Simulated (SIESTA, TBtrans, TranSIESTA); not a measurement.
# 7 atomic layers of InP(001), P-terminated, between Al(100) leads (partly relaxed at zero bias, lead layers held): electron transport, part 2 of 4

Aim: how much does the transmission of 7 atomic layers of InP(001), P-terminated, between Al(100) leads (partly relaxed at zero bias, lead layers held) hang on the level of theory, and what does each level cost? The current runs along the third cell vector; the first and last atoms are layers of the leads.

SIESTA 5.4.2, TranSIESTA 5.4.2 and TBtrans 5.4.2; PBE, numerical atomic orbitals (DZP), PseudoDojo norm-conserving files converted to PSML; periodic bulk run (the session's first sound run).

So far. Step 2 (Relaxing the channel): One of the self-consistent cycles on the way hit its cap; the geometry one move past that of the least force is carried on. Step 3 (One principal layer of the lead): SIESTA lists orbital radii in bohr. The longest on the lead's atoms, 7.97 bohr, is 4.22 Å, so two such orbitals overlap up to 8.43 Å; the nearest atoms of layers two apart are 10.30 Å apart. The projectors of the pseudopotentials let the Hamiltonian reach a little farther than the overlap.

## 4. Self-consistent junction, 0 V

This step: PBE, numerical atomic orbitals (DZP), PseudoDojo norm-conserving files converted to PSML; open system by non-equilibrium Green functions (TranSIESTA 5.4.2).

System of this step: 7 atomic layers of InP(001), P-terminated, between Al(100) leads as built, then partly relaxed. The cell holds 33 atoms: 26 Al, 4 P and 3 In. Cell: a = 4.040 Å, b = 4.040 Å, c = 35.954 Å, α = 90.0°, β = 90.0°, γ = 90.0°. Regions: left electrode layer, 8 atoms (8 Al); scattering region, 17 atoms (10 Al, 4 P and 3 In); right electrode layer, 8 atoms (8 Al). The structure's axis is c.

The scattering region is made self-consistent with the leads attached; the density comes from a contour in the complex plane, and the charge is free to flow in or out.

Input file DEV.fdf:

```
SystemLabel DEV
NumberOfAtoms 33
NumberOfSpecies 3
%block ChemicalSpeciesLabel
  1 13 Al
  2 15 P
  3 49 In
%endblock ChemicalSpeciesLabel
LatticeConstant 1.0 Ang
%block LatticeVectors
  4.040000 0.000000 0.000000
  0.000000 4.040000 0.000000
  0.000000 0.000000 35.953535
%endblock LatticeVectors
AtomicCoordinatesFormat Ang
%block AtomicCoordinatesAndAtomicSpecies
  0.000000 0.000000 1.010000 1
  2.020000 2.020000 1.010000 1
  2.020000 0.000000 3.030000 1
  0.000000 2.020000 3.030000 1
  0.000000 0.000000 5.050000 1
  2.020000 2.020000 5.050000 1
  2.020000 0.000000 7.070000 1
  0.000000 2.020000 7.070000 1
  0.000000 0.000000 9.009035 1
  2.020000 2.020000 9.064208 1
  2.020000 0.000000 10.877647 1
  0.000000 2.020000 10.968724 1
  0.000000 0.000000 12.439149 2
  2.020000 0.000000 13.982058 3
  2.020000 2.020000 15.434867 2
  0.000000 2.020000 16.967207 3
  0.000000 0.000000 18.499740 2
  2.020000 0.000000 19.953473 3
  2.020000 2.020000 21.500078 2
  2.020000 0.000000 23.061845 1
  0.000000 2.020000 22.969621 1
  0.000000 0.000000 24.882700 1
  2.020000 2.020000 24.945042 1
  2.020000 0.000000 26.907493 1
  0.000000 2.020000 26.913389 1
  0.000000 0.000000 28.883535 1
  2.020000 2.020000 28.883535 1
  2.020000 0.000000 30.903535 1
  0.000000 2.020000 30.903535 1
  0.000000 0.000000 32.923535 1
  2.020000 2.020000 32.923535 1
  2.020000 0.000000 34.943535 1
  0.000000 2.020000 34.943535 1
%endblock AtomicCoordinatesAndAtomicSpecies
XC.Functional GGA
XC.Authors PBE
PAO.BasisSize DZP
PAO.EnergyShift 0.01 Ry
PAO.SplitNorm 0.15
Mesh.Cutoff 250 Ry
ElectronicTemperature 300 K
Spin non-polarized
MaxSCFIterations 200
SCF.MustConverge true
SCF.DM.Tolerance 0.002
SCF.H.Tolerance 0.03 eV
TS.SCF.DM.Tolerance 0.0001
TS.SCF.H.Tolerance 2.205e-04 Ry
SCF.Mixer.Method Pulay
SCF.Mixer.Weight 0.05
SCF.Mixer.History 10
WriteMullikenPop 1
%block kgrid.MonkhorstPack
  6 0 0 0.0
  0 6 0 0.0
  0 0 2 0.0
%endblock kgrid.MonkhorstPack
%block TS.Elecs
  Left
  Right
%endblock TS.Elecs
%block TS.Elec.Left
  HS ELEC.TSHS
  DM-init bulk
  chemical-potential Left
  semi-inf-direction -A3
  electrode-position 1
  bulk true
  Eta 0.0001 eV
  Out-of-core true
  tbt.Out-of-core false
%endblock TS.Elec.Left
%block TS.Elec.Right
  HS ELEC.TSHS
  DM-init bulk
  chemical-potential Right
  semi-inf-direction +A3
  electrode-position end -1
  bulk true
  Eta 0.0001 eV
  Out-of-core true
  tbt.Out-of-core false
%endblock TS.Elec.Right
%block TS.ChemPots
  Left
  Right
%endblock TS.ChemPots
%block TS.ChemPot.Left
  mu V/2
  contour.eq
    begin
      C-Left
      T-Left
    end
%endblock TS.ChemPot.Left
%block TS.Contour.C-Left
  part circle
  from -40.0 eV + V/2 to -10 kT + V/2
  points 25
  method g-legendre
%endblock TS.Contour.C-Left
%block TS.Contour.T-Left
  part tail
  from prev to inf
  points 10
  method g-fermi
%endblock TS.Contour.T-Left
%block TS.ChemPot.Right
  mu -V/2
  contour.eq
    begin
      C-Right
      T-Right
    end
%endblock TS.ChemPot.Right
%block TS.Contour.C-Right
  part circle
  from -40.0 eV - V/2 to -10 kT - V/2
  points 25
  method g-legendre
%endblock TS.Contour.C-Right
%block TS.Contour.T-Right
  part tail
  from prev to inf
  points 10
  method g-fermi
%endblock TS.Contour.T-Right
TS.Elecs.Neglect.Principal true
TS.Contours.Eq.Pole 2.5 eV
%block TS.Contours.nEq
  neq
%endblock TS.Contours.nEq
%block TS.Contour.nEq.neq
  part line
  from -|V|/2 - 5 kT to |V|/2 + 5 kT
  delta 0.02 eV
  method mid-rule
%endblock TS.Contour.nEq.neq
Diag.ParallelOverK true
SaveElectrostaticPotential true
DM.UseSaveDM true
SolutionMethod transiesta
TS.Voltage 0 eV
TS.SCF.dQ.Converge false
TS.Contours.nEq.Eta 0.005 eV
```

The run is started by

```console
$ OMP_NUM_THREADS=1 mpirun -n 4 siesta DEV.fdf > dzp.scf0.out
```

The log of the run:

```text
[set-up: chosen lines alone; mixer, timer, moment and ruler lines and repeats of a warning are left out throughout]
                           *  WELCOME TO SIESTA  *
reinit: Reading from file DEV.fdf
reinit: System Label: DEV
Semicore shell(s) with 10 electrons included in the valence for In
# WARNING: This information might be incomplete!
siesta: System type = bulk
initatomlists: Number of atoms, orbitals, and projectors:     33   444   594
redata: Spin configuration                          = none
redata: Mesh Cutoff                                 =   250.0000 Ry
redata: Max. number of SCF Iter                     =      200
Total number of electrons:   137.000000
siesta: k-grid: Number of k-points = 46
Electrode: Left has very few k-points in the semi-infinite direction, at least 20 is recommended.
ts: Voltage                                         =    0.0000 Volts
ts: Electronic temperature                          =  300.000000 K
ts: Solution method                                 =    BTD
ts:           >> Electrodes <<
ts: >> Left
ts:   Semi-infinite direction for electrode         = negative wrt. E3
ts:   Chemical shift                                =    0.000000 eV
ts:   Electronic temperature                        =  300.000000 K
ts:   Bulk H, S in electrode region                 =    T
ts: >> Right
ts:   Semi-infinite direction for electrode         = positive wrt. E3
ts:   Chemical shift                                =    0.000000 eV
ts:   Electronic temperature                        =  300.000000 K
ts:   Bulk H, S in electrode region                 =    T
ts:            >> Residual contour <<
ts:    Number of poles                              =   16
ts:          >> Equilibrium contour <<
 Left principal cell is perfect!
 Right principal cell is perfect!
Attempting to read DM, EDM from TSDE file... Failed...
Attempting to read DM from file... Failed...
transiesta: Initialization run using siesta
InitMesh: MESH = 40 x 40 x 360 = 576000
InitMesh: Mesh cutoff (required, used) =   250.000   270.931 Ry
[...]
iscf     Eharris(eV)        E_KS(eV)     FreeEng(eV)     dDmax    Ef(eV) dHmax(eV)
   scf:    1    -7601.919611    -7770.123658    -7770.150422  1.735052 -4.444056 80.077343
   scf:    2    -6046.483725    -7305.712686    -7305.750194  0.308283 -5.856364267.447035
   scf:    3    -7802.091854    -7810.499497    -7810.521087  0.247706 -4.578072 11.127400
   scf:    4    -7809.815208    -7810.730458    -7810.751819  0.019059 -4.603367 12.844756
   scf:    5    -7811.314067    -7811.416402    -7811.437505  0.003817 -4.614276 10.106535
   scf:    6    -7812.669945    -7812.140456    -7812.161164  0.021038 -4.675319  5.119364
   scf:    7    -7812.753017    -7812.496256    -7812.516707  0.021078 -4.704452  2.384456
   scf:    8    -7813.119127    -7812.851185    -7812.871390  0.036749 -4.734077  1.494678
   scf:    9    -7810.412864    -7812.158032    -7812.179020  0.032635 -4.747049 11.651289
   scf:   10    -7812.757976    -7812.959001    -7812.979213  0.013099 -4.799932  1.295105
   scf:   11    -7812.727634    -7812.869627    -7812.889840  0.009554 -4.831140  3.983712
   scf:   12    -7812.640508    -7812.921144    -7812.941708  0.008461 -4.819153  3.048186
   scf:   13    -7812.998871    -7812.982461    -7813.002991  0.001912 -4.840414  0.651377
   scf:   14    -7812.986534    -7812.985785    -7813.006309  0.003780 -4.853392  0.054514
   scf:   15    -7812.985953    -7812.985878    -7813.006419  0.000835 -4.857596  0.052682
   scf:   16    -7812.985952    -7812.985940    -7813.006506  0.001034 -4.865981  0.058874
   scf:   17    -7812.985939    -7812.985945    -7813.006518  0.000343 -4.869282  0.030483
   scf:   18    -7812.986063    -7812.986008    -7813.006576  0.000712 -4.869186  0.015124
SCF Convergence by DM+H criterion
max |DM_out - DM_in|         :     0.0007121028
max |H_out - H_in|      (eV) :     0.0151238726
SCF cycle converged after 18 iterations
[...]
*  WELCOME TO TRANSIESTA  *
[...]
transiesta: Initializing bulk DM in electrodes.
[...]
transiesta: Charge distribution, target =    137.00000
Total charge                  [Q]  :    137.09786
Device                        [D]  :     86.56617
Left                          [E1] :    21.60762
Left                 / device [C1] :     2.45140
Right                         [E2] :    21.60762
Right                / device [C2] :     2.47267
Other                         [O]  :      2.39238
Excess charge                [dQ]  :  9.78582E-02
ts-q:         D        E1        C1        E2        C2         dQ
ts-q:    88.909    21.608     2.526    21.608     2.534  0.258E+01
[...]
iscf     Eharris(eV)        E_KS(eV)     FreeEng(eV)     dDmax    Ef(eV) dHmax(eV)
ts-scf:    1    -8322.342434    -8333.711845    -8333.711845  0.360907 -4.869186 21.055823
ts-q:   269.964    21.608  -231.372    21.608  -134.458 -0.187E+03
ts-scf:    2   453102.074520   133936.171550   133936.171550171.441076 -4.869186**********
ts-q:   317.337    21.608     2.205    21.608  -454.117 -0.226E+03
[... further lines left out ...]
ts-q:    86.964    21.608     2.228    21.608     2.321  0.121E+00
ts-scf:   29    -8328.402801    -8330.276972    -8330.276972  0.034878 -4.869186  1.274647
ts-q:    86.863    21.608     2.199    21.608     2.298 -0.321E-01
ts-scf:   30    -8327.041752    -8328.742669    -8328.742669  0.014176 -4.869186  0.577312
ts-q:    86.891    21.608     2.214    21.608     2.302  0.141E-01
ts-scf:   31    -8329.729527    -8329.230872    -8329.230872  0.008418 -4.869186  0.388189
ts-q:    86.878    21.608     2.208    21.608     2.300 -0.663E-02
ts-scf:   32    -8328.787766    -8329.017080    -8329.017080  0.003474 -4.869186  0.023294
ts-q:    86.884    21.608     2.211    21.608     2.302  0.385E-02
ts-scf:   33    -8329.240574    -8329.125904    -8329.125904  0.001454 -4.869186  0.084971
ts-q:    86.879    21.608     2.210    21.608     2.301 -0.212E-02
ts-scf:   34    -8328.997449    -8329.063522    -8329.063522  0.000681 -4.869186  0.023782
ts-q:    86.876    21.608     2.209    21.608     2.301 -0.609E-02
ts-scf:   35    -8328.976487    -8329.021242    -8329.021242  0.000656 -4.869186  0.048448
ts-q:    86.878    21.608     2.210    21.608     2.302 -0.293E-02
ts-scf:   36    -8329.088899    -8329.054157    -8329.054157  0.000559 -4.869186  0.007150
ts-q:    86.878    21.608     2.210    21.608     2.302 -0.285E-02
ts-scf:   37    -8329.056712    -8329.055412    -8329.055412  0.000193 -4.869186  0.009098
ts-q:    86.877    21.608     2.210    21.608     2.302 -0.353E-02
ts-scf:   38    -8329.041014    -8329.048415    -8329.048415  0.000125 -4.869186  0.002836
ts-q:    86.877    21.608     2.210    21.608     2.301 -0.421E-02
ts-scf:   39    -8329.034016    -8329.041421    -8329.041421  0.000086 -4.869186  0.003121
ts-q:    86.877    21.608     2.210    21.608     2.302 -0.391E-02
ts-scf:   40    -8329.048152    -8329.044696    -8329.044696  0.000027 -4.869186  0.000629
SCF Convergence by DM+H criterion
max |DM_out - DM_in|         :     0.0000272186
max |H_out - H_in|      (eV) :     0.0006287580
     Q(TS) - Q(dev)          :    -0.0039079474
SCF cycle converged after 40 iterations
[...]
siesta: E_KS(eV) =            -7813.9352
[...]
Max    0.827360    constrained
[...]
Max    0.827360    constrained
[...]
transiesta: Charge distribution, target =    137.00000
Total charge                  [Q]  :    136.99609
Device                        [D]  :     86.87685
Left                          [E1] :    21.60762
Left                 / device [C1] :     2.21008
Right                         [E2] :    21.60762
Right                / device [C2] :     2.30153
Other                         [O]  :      2.39238
Excess charge                [dQ]  : -3.90795E-03
[...]
siesta: Final energy (eV):
siesta:  Band Struct. =   -1661.196586
siesta:       Kinetic =    4293.344933
siesta:       Hartree =    9077.616025
siesta:         Edftu =       0.000000
siesta:       Eso     =       0.000000
siesta:    Ext. field =       0.000000
siesta:         Exch. =   -2395.140287
siesta:         Corr. =    -235.566010
siesta:     Bulk bias =       0.000000
siesta:   Exch.-corr. =   -2630.706298
siesta:  Ion-electron =  -22147.670399
siesta:       Ion-ion =    3593.480520
siesta:       Ekinion =       0.000000
siesta: D3 dispersion =       0.000000
siesta:         Total =   -7813.935218
ts:         E-dN  =       0.000000
ts:     Band Stru =   -1238.525745
ts:       Kinetic =    3938.363888
ts:      Ion-elec =  -22307.798832
ts:         Total =   -8329.044696
siesta:         Fermi =      -4.869186
[...]
WARNING: BASIS_ENTHALPY and BASIS_HARRIS_ENTHALPY files are deprecated. They will be removed in future releases.
[...]
Job completed
Job completed
```

Elapsed: 8.9 min, on 4 MPI ranks of Arm Neoverse V1, shared host; peak memory 1.7 GiB.

This step gave:

```
orbitals                         : 444
excess charge of the open region : -0.00391 e
```

The open region is not held to a fixed charge; it ends 0.0039 electron under neutrality, which is small. The largest force on an atom between the electrode layers and over 3 Å from them is 0.61 eV/Å.

(Part 2 of 4 ends here.)

[Logs are printed without paths, hosts, clocks, repeated set-up lines and the standing remarks that a program may print on its own settings, such as how far it seeks lower states.]

[Hosts, paths, dates, database ids (printed as entryN), source tags and the programs' standing remarks are cut or masked in the printed files.]

[The hand estimate by Mott's formula is printed only where it lies within 25 % of the full integral.]
